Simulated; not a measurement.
# 1T-PdTe2 monolayer in a perpendicular field, part 2 of 2

Aim: how the 1T-PdTe2 monolayer screens a field along its normal, and what the field does to its bands. A positive field points along +c.

Plane-wave DFT, PBE-D3(BJ), built-in PAW.

So far. Step 2 (Relaxation): The lattice constant a goes from 4.030 to 3.962 Å.

### Step 3. Single point, field 0

A sawtooth potential applies the field, turning back in the middle of the vacuum. With the dipole correction the typed value is the field outside the slab. The induced dipole is small, so the SCF threshold is tight.

The cell differs from the one that the last finished run ended in (c 36.041 → 20.818 Å).

Input file input.yaml:

```yaml
crystal:
  lattice:
    - [3.9620085517, 0.0, 0.0]
    - [-1.9810042758, 3.4312000557, 0.0]
    - [0.0, 0.0, 20.8181319316]
  atoms:
    - { symbol: Te, position: [0.6666666667, 0.3333333333, 0.4323154464] }
    - { symbol: Pd, position: [0.0, 0.0, 0.5] }
    - { symbol: Te, position: [0.3333333333, 0.6666666667, 0.5676845536] }
kpoints:
  mp_grid: { grid: [12, 12, 1] }
  band_path:
    path: [[0, 0, 0], [0.5, 0, 0], [0.33333333, 0.33333333, 0], [0, 0, 0]]
    npoints: 16
hamiltonian:
  xc: pbe
  dispersion: d3bj
scf:
  occupations: { method: fermi_dirac, width: 0.02585 }
  convergence: { dr2_threshold: 1.0e-10 }
efield:
  axis: 3
  dipole_correction: true
  ramp_position: 0.97
  ramp_width: 0.06
  amplitude: 0
output:
  dos: { projected: true, e_range: [-6, 5] }
  write_potential: true
  write_density: true
  volumetric_format: npy
  elf: true
```

Run with:

```console
$ dft run input.yaml --threads 2 --pin off --max-ram 3072MiB --backend cpu --events-out ev --progress --plain --runs-dir out
```

Numbers of over 12 decimals in the logs are rounded to 6 here.

The program printed:

```text
[...]
Crystal: 3 atoms, lattice volume = 283.011 Å³
Basis set: ecut = 420 eV, 5589 PW (Γ)
Bands: 30, of which v1, the nominal top of the filled ones, is band 25 counted from 1 (24 counted from 0)
Symmetry: 6 space group operations
k-points: 19 of 144 (time reversal used)
[...]
SCF iter   1: F=—  HF=-20934.475297 eV  |F-HF|=—  |Δ(HF+E_count)|=         —  Δρ=2.65e-3  dr2=3.41e-2  ethr=1.77e-3  p=0.000 e·Å  D=3.15e-14 V/Å  ΔV_dip=-0.00 eV  dr2_dipole=6.42e-9  V_vac-E_F(+/−)=4.48/4.48 eV  ⟨swp⟩=10.6  Hψ=3060  notcnv=0
efield: sawtooth ramp at fractional position 0.9700 (set: `efield.ramp_position`, or a place that a band, a saddle search or an elastic batch's reference lends), width 0.0600; the density the first Hamiltonian is built on has a dipole p = 0.000 e·Å; the dipole correction subtracts the counter field D = 3.15e-14 V/Å, which shifts the + side's vacuum level by -0.00 eV against the − side's; the planar-averaged density in the ramp window peaks in size at 3.7e-6 e/Å³
[...]
SCF iter   2: F=—  HF=-20934.480474 eV  |F-HF|=—  |Δ(HF+E_count)|=   5.18e-3  Δρ=3.39e-3  dr2=6.54e-2  ethr=6.82e-5  p=-0.000 e·Å  D=-3.95e-5 V/Å  ΔV_dip=0.00 eV  dr2_dipole=1.13e-8  V_vac-E_F(+/−)=4.51/4.51 eV  ⟨swp⟩=4.4  Hψ=1469  notcnv=0  defer=6
[...]
SCF iter   9: F=-20934.472180 eV  HF=-20934.472180 eV  |F-HF|=1.86e-10  |Δ(HF+E_count)|=   3.97e-9  Δρ=9.74e-8  dr2=4.40e-11  ethr=1.00e-12  p=0.000 e·Å  D=2.10e-8 V/Å  ΔV_dip=-0.00 eV  dr2_dipole=3.40e-14  V_vac-E_F(+/−)=4.43/4.43 eV  ⟨swp⟩=4.5  Hψ=2038  notcnv=0
SCF 1 converged in 9 iterations: F = -20934.472180 eV  dr2 = 4.40e-11
[...]
NSCF: frozen V_eff on 49 k-points
efield: sawtooth ramp at fractional position 0.9700 (kept from the solve that this one continues, or follows in the run), width 0.0600; the density the first Hamiltonian is built on has a dipole p = 0.000 e·Å; the dipole correction subtracts the counter field D = 2.10e-8 V/Å, which shifts the + side's vacuum level by -0.00 eV against the − side's; the planar-averaged density in the ramp window peaks in size at 1.8e-7 e/Å³
WARN: The output density's exchange-correlation potential varies sharply where the density is thin. Do not read a vacuum level from v_tot or v_xc, or from such a field of the output density. On a cell that repeats whose density bears no net charge and no dipole along the vacuum's axis use v_es (v_loc + v_h of the components); under efield.dipole_correction with no amplitude use v_es + v_field, which holds any externa [...]
SCF converged after 9 iterations
Free energy (F): -20934.472180 eV
[...]
Internal energy: -20934.471424 eV  (E = F + TS)
E sigma→0 (E₀):  -20934.471802 eV
Entropy (-TS):   -0.000756 eV (-0.252 meV/atom)
Fermi energy:    0.055961 eV
Dipole field:    D = -0.000000 V/Å  (p = -0.000000 e·Å, saw-weighted, corrected)
Work function:   Φ+ = 4.4295 eV   Φ− = 4.4295 eV
Levels:          The Fermi level and band energies are counted from a zero that moves with the ramp; work functions are not
[...]
--- Band table (eV; the first three rows and the last of 19) ---
  k-point 0: bands = [... 21 lower, -2.1868, -0.8967, 0.0072, 0.0072, 1.6846, 1.6846, 3.7350, 3.9875, ... 1 higher]
  k-point 1: bands = [... 21 lower, -2.2514, -0.7917, -0.3432, -0.0929, 1.2252, 1.6086, 3.8772, 4.1354, ... 1 higher]
  k-point 2: bands = [... 21 lower, -2.4655, -1.0726, -0.5141, -0.4010, 0.4084, 1.4831, 4.1817, 4.3787, ... 1 higher]
  k-point 18: bands = [... 21 lower, -3.3932, -2.6631, -2.1211, -2.1211, 0.4489, 0.4489, 4.8225, 6.3096, ... 1 higher]
```

Wall time 15 s (2 threads of Arm Neoverse V2, shared host); peak memory 0.57 GiB.

This step gave:

- energy at zero smearing: -20934.4718 eV
- dipole along the normal: -2.93e-7 e·Å
- gap along the path: 0.1277 eV
- smallest direct gap along the path: 0.7295 eV
- ionisation energy, upper face: 4.478 eV
- electron affinity, upper face: 4.351 eV
- gap, the smaller of path and mesh: 0.1277 eV

Running mean over a fixed 2.7 Å (it still follows the layers) of the planar mean; the ramp of the sawtooth is left out. Table of electron's electrostatic potential energy less the Fermi level by z:

z (Å), electron's electrostatic potential energy less the Fermi level (eV) and a bar from the least value:
```
      3.0       4.43 ##############################
      3.5       4.43 ##############################
      4.0       4.43 ##############################
      4.5       4.43 ##############################
      5.0       4.42 ##############################
      5.5       4.41 ##############################
      6.0       4.34 ##############################
      6.5       4.11 #############################
      7.0       3.26 ##########################
      7.5       2.23 #######################
      8.0       1.34 #####################
      8.5      -0.40 ###############
      9.0      -2.56 #########
      9.5      -4.41 ###
     10.0      -5.19 
     10.5      -5.35 
     11.0      -5.01 #
     11.5      -3.85 #####
     12.0      -1.75 ###########
     12.5       0.33 #################
     13.0       1.74 ######################
     13.5       2.54 ########################
     14.0       3.66 ############################
     14.5       4.23 #############################
     15.0       4.38 ##############################
     15.5       4.41 ##############################
     16.0       4.43 ##############################
     16.5       4.43 ##############################
     17.0       4.43 ##############################
     17.5       4.43 ##############################
```

The density of states has structure finer than the step of the table below, so its rows give means over 0.2 eV, whole bins alone (the curve runs from -6 to 2.05 eV). Peaks (eV: height): -5.20: 10.6, -4.92: 11.1, -4.13: 8.92, -3.99: 9.64, -3.77: 8.18, 0.40: 8.82, 0.92: 6.81.

The density of states by energy, zero at the Fermi level of the run, which the smearing sets inside the gap; means over each step:

```csv
energy (eV),density of states (states/eV a cell)
-5.8,1.03
-5.6,1.46
-5.4,2.40
-5.2,4.78
-5.0,7.85
-4.8,4.16
-4.6,3.93
-4.4,3.67
-4.2,5.28
-4.0,6.41
-3.8,5.73
-3.6,1.75
-3.4,2.11
-3.2,3.36
-3.0,4.72
-2.8,3.21
-2.6,1.67
-2.4,1.61
-2.2,3.54
-2.0,3.35
-1.8,3.49
-1.6,2.58
-1.4,2.04
-1.2,1.77
-1.0,1.93
-0.8,1.77
-0.6,1.67
-0.4,1.14
-0.2,0.512
0.0,0.0889
0.2,2.19
0.4,3.87
0.6,2.21
0.8,3.59
1.0,3.68
1.2,2.78
1.4,1.33
1.6,0.305
1.8,0
```

Projected DOS per atom over height of the atomic layer and energy from the Fermi level. Layers: Te Pd Te from below.

Ten even steps from '0' (0.00 states/eV) to '9' (4.29 states/eV), each cell a mean:
```
000
000
212
313
212
000
000
101
101
101
212
222
111
242
050
060
292
151
151
292
121
000
```
Columns: height of the atomic layer (Å) from 9 to 11.8; rows upwards: energy from the Fermi level (eV) from -5.96 to 2.05.

The electronic bands at the labelled points (eV, zero at the Fermi level of the run, which the smearing sets inside the gap):

```csv
point,band 22,band 23,band 24,band 25,band 26,band 27,band 28,band 29
Γ,-2.24,-0.95,-0.05,-0.05,1.63,1.63,3.68,3.93
halfway,-2.81,-1.76,-0.93,-0.82,0.17,1.36,4.19,4.67
M,-3.33,-2.84,-2.10,-1.91,0.92,1.35,3.49,4.87
halfway,-3.33,-3.18,-2.05,-1.89,0.51,0.82,4.38,5.76
K,-3.45,-2.72,-2.18,-2.18,0.39,0.39,4.77,6.25
halfway,-2.98,-1.81,-1.75,-0.64,0.41,0.73,4.71,4.79
Γ,-2.24,-0.95,-0.05,-0.05,1.63,1.63,3.68,3.93
```

Valence density in the ca plane at fractional y = 0.000, with atoms of Pd within 0.2 Å of it. It is the smooth field of the valence electrons, not physical close to the nuclei.

Ten steps, logarithmic in the rise over the least value, from '0' (0 e/Å³) to '9' (13 e/Å³), each cell a mean:
```
00000000000000000000136998631000000000000000
00000000000000000001124676321100000000000000
00000000000000000011222333221110000000000000
00000000000000000012222212222210000000000000
00000000000000000112222111222211000000000000
00000000000000000112222111222210000000000000
00000000000000000011222222222110000000000000
00000000000000000001123454321100000000000000
00000000000000000000125887521000000000000000
00000000000000000000137999631000000000000000
```
Columns run along c (16.0 Å, from fractional 0.08 to 0.85 of the cell), rows up along a (4.0 Å). Atoms in or near the plane, at fractional coordinates: Pd at (0.50, 0.00).

ELF in the ca plane at fractional y = 0.000, with atoms of Pd within 0.2 Å of it. It is the smooth field of the valence electrons, not physical close to the nuclei.

Ten even steps from '0' (0.00) to '9' (0.69), each cell a mean:
```
00000000000000000001236757632100000000000000
00000000000000000123334676333321000000000000
00000000000000012466764333467654210000000000
00000000000000136898876434678898531000000000
00000000000001257998776424677899742000000000
00000000000000247998776434678899641000000000
00000000000000124678875333578876420000000000
00000000000000001235543454345532100000000000
00000000000000000012335777533210000000000000
00000000000000000001247647732100000000000000
```
Columns run along c (16.0 Å, from fractional 0.08 to 0.85 of the cell), rows up along a (4.0 Å). Atoms in or near the plane, at fractional coordinates: Pd at (0.50, 0.00).

Electrostatic potential energy in the ca plane at fractional y = 0.000, with atoms of Pd within 0.2 Å of it. With pseudopotentials it is smooth inside the atoms' cores, unlike the true potential.

Ten even steps from '0' (-27 eV) to '9' (4 eV), each cell a mean:
```
99999999999999999999961000179999999999999999
99999999999999999999985101589999999999999999
99999999999999999998888767888899999999999999
99999999999999999987778888877789999999999999
99999999999999999987668898766789999999999999
99999999999999999987678898876789999999999999
99999999999999999998888888888899999999999999
99999999999999999999887424789999999999999999
99999999999999999999972000379999999999999999
99999999999999999999960000179999999999999999
```
Columns run along c (16.0 Å, from fractional 0.08 to 0.85 of the cell; values clipped at the 3rd and 97th percentile), rows up along a (4.0 Å). Atoms in or near the plane, at fractional coordinates: Pd at (0.50, 0.00).

The gap is 0.13 eV, with the valence edge 4.48 eV and the conduction edge 4.35 eV under the upper vacuum level. Spin-orbit coupling, left out in this run, matters for the bands of elements this heavy.

### Step 4. Single point, field 0.1 V/Å

Edit input.yaml of step 3 so:

```diff
@@ -25,5 +25,4 @@
   ramp_width: 0.06
-  amplitude: 0
+  amplitude: 0.1
 output:
-  dos: { projected: true, e_range: [-6, 5] }
   write_potential: true
@@ -31,2 +30 @@
   volumetric_format: npy
-  elf: true
```

The program printed:

```text
[...]
Crystal: 3 atoms, lattice volume = 283.011 Å³
Basis set: ecut = 420 eV, 5589 PW (Γ)
Bands: 30, of which v1, the nominal top of the filled ones, is band 25 counted from 1 (24 counted from 0)
Symmetry: 6 space group operations
k-points: 19 of 144 (time reversal used)
[...]
k-point 0: bands = [... 21 lower, -2.1877, -0.8975, 0.0064, 0.0064, 1.6838, 1.6838, 3.6211, 4.0527, ... 1 higher]
  k-point 1: bands = [... 21 lower, -2.2523, -0.7926, -0.3440, -0.0937, 1.2244, 1.6079, 3.7458, 4.2276, ... 1 higher]
  k-point 2: bands = [... 21 lower, -2.4663, -1.0735, -0.5149, -0.4018, 0.4076, 1.4823, 4.0276, 4.4984, ... 1 higher]
  k-point 18: bands = [... 21 lower, -3.3940, -2.6639, -2.1249, -2.1190, 0.4478, 0.4483, 4.8207, 6.2792, ... 1 higher]
[key lines of the parts left out:]
SCF converged after 12 iterations
Free energy (F): -20934.474291 eV
Fermi energy:    0.055162 eV
Dipole field:    D = 0.027002 V/Å  (p = 0.042231 e·Å, saw-weighted, corrected)
```

Elapsed: 17 s, on 2 threads; peak memory 0.52 GiB.

The dipole is 0.0422 e·Å, and the gap 0.128 eV.

### Step 5. Single point, field -0.1 V/Å

Edit input.yaml of step 4 so:

```diff
@@ -25,3 +25,3 @@
   ramp_width: 0.06
-  amplitude: 0.1
+  amplitude: -0.1
 output:
```

The program printed:

```text
[...]
Crystal: 3 atoms, lattice volume = 283.011 Å³
Basis set: ecut = 420 eV, 5589 PW (Γ)
Bands: 30, of which v1, the nominal top of the filled ones, is band 25 counted from 1 (24 counted from 0)
Symmetry: 6 space group operations
k-points: 19 of 144 (time reversal used)
[...]
k-point 0: bands = [... 21 lower, -2.1877, -0.8975, 0.0064, 0.0064, 1.6838, 1.6838, 3.6211, 4.0527, ... 1 higher]
  k-point 1: bands = [... 21 lower, -2.2523, -0.7926, -0.3440, -0.0937, 1.2244, 1.6079, 3.7458, 4.2276, ... 1 higher]
  k-point 2: bands = [... 21 lower, -2.4663, -1.0735, -0.5149, -0.4018, 0.4076, 1.4823, 4.0276, 4.4984, ... 1 higher]
  k-point 18: bands = [... 21 lower, -3.3940, -2.6639, -2.1249, -2.1190, 0.4478, 0.4483, 4.8207, 6.2792, ... 1 higher]
[key lines of the parts left out:]
SCF converged after 12 iterations
Free energy (F): -20934.474291 eV
Fermi energy:    0.055162 eV
Dipole field:    D = -0.027002 V/Å  (p = -0.042231 e·Å, saw-weighted, corrected)
```

It took 17 s on 2 threads; peak memory 0.52 GiB.

The dipole is -0.0422 e·Å, and the gap 0.128 eV.

### Step 6. Response, atoms held

This step: plane-wave DFT, PBE-D3(BJ), built-in PAW; response to a field along the normal, atoms held.

The dipoles give the slope, and the difference of two potentials shows where the field is screened.

Numbers from this step:

```yaml
equivalent_conductor_thickness_p_eps_0ae: 5.621 Å
distance_between_the_outer_atoms: 2.818 Å
```

Dipole of the cell against applied field:

```csv
applied field (V/Å),dipole of the cell (e·Å)
-0.1000,-0.0422
0.0000,-2.9e-7
0.1000,0.0422
```

Local field over the applied field, running mean. From the potentials at -0.1 and 0.1 V/Å; running mean over 2.5 Å. Local field over applied field against z:

```csv
z (Å),local field over applied field
4.05,0.998
4.48,0.995
4.92,0.989
5.35,0.977
5.78,0.951
6.22,0.900
6.65,0.812
7.08,0.686
7.52,0.539
7.95,0.389
8.39,0.248
8.82,0.132
9.25,0.0554
9.69,0.0165
10.12,-4.0e-4
10.70,-4.0e-4
11.13,0.0165
11.57,0.0554
12.00,0.132
12.43,0.248
12.87,0.389
13.30,0.539
13.73,0.686
14.17,0.812
14.60,0.900
15.04,0.951
15.47,0.977
15.90,0.989
16.34,0.995
16.77,0.998
```

Electrons, planar mean, per unit field. The induced electron density by z:

```csv
z (Å),induced electron density (e/Å³ per V/Å)
4.05,9.2e-6
4.48,2.2e-5
4.92,5.1e-5
5.35,1.1e-4
5.78,2.5e-4
6.22,5.2e-4
6.65,0.00104
7.08,0.00193
7.52,0.00299
7.95,0.00307
8.39,0.00145
8.82,8.5e-4
9.25,3.3e-4
9.69,2.7e-4
10.12,1.4e-4
10.70,-1.4e-4
11.13,-2.7e-4
11.57,-3.3e-4
12.00,-8.5e-4
12.43,-0.00145
12.87,-0.00307
13.30,-0.00299
13.73,-0.00193
14.17,-0.00104
14.60,-5.2e-4
15.04,-2.5e-4
15.47,-1.1e-4
15.90,-5.1e-5
16.34,-2.2e-5
16.77,-9.2e-6
```

The smaller of the gaps on the path and on the k-mesh, counted as 0 under 0.03 eV. The gap stays at 0.128 eV for applied field from -0.1 to 0.1 V/Å.

By hand: between -0.1 and 0.1 V/Å the dipole changes by 0.08446 e·Å, a slope of 0.4223 e·Å²/V. A perfect conductor of thickness t has p = ε₀AEt, so t = 180.95 × 0.4223 / 13.594 = 5.62 Å (e/ε₀ = 180.95 V·Å, A in Å²).

The induced dipole is that of a conductor 5.62 Å thick.

### Step 7. Results

| Quantity | Value |
| --- | --- |
| gap without field | 0.128 eV |
| ionisation energy, upper face | 4.48 eV |
| electron affinity, upper face | 4.35 eV |
| equivalent conductor thickness, atoms held | 5.62 Å |

What this shows: The induced dipole equals that of a perfect conductor 5.62 Å thick, while the outer atoms lie 2.82 Å apart; an out-of-plane ε follows only once a thickness t is chosen, by 1 − 1/ε = 5.62 Å / t. The gap stays within 0.01 eV of 0.13 eV over the fields run, up to 0.1 V/Å in size. Semilocal functionals give gaps that are too small, and excitons are not included. Spin-orbit coupling is left out, which matters for the bands of elements this heavy.

[Logs are printed without paths, hosts, clocks, repeated set-up lines and the standing remarks that a program may print on its own settings, such as how far it seeks lower states.]

[Hosts, paths, dates, database ids (printed as entryN), source tags and the programs' standing remarks are cut or masked in the printed files.]

[Maps of the electrostatic potential energy from the program leave out the sawtooth potential of an applied field or a dipole correction, so their vacuum need not be flat; planar profiles and work functions include it.]

[The density of states shown here was stored with 400 of the rows of the run's finer table, so its peaks can read low, often by over a quarter, or be missed, and its means over a window can be off by a tenth or more.]
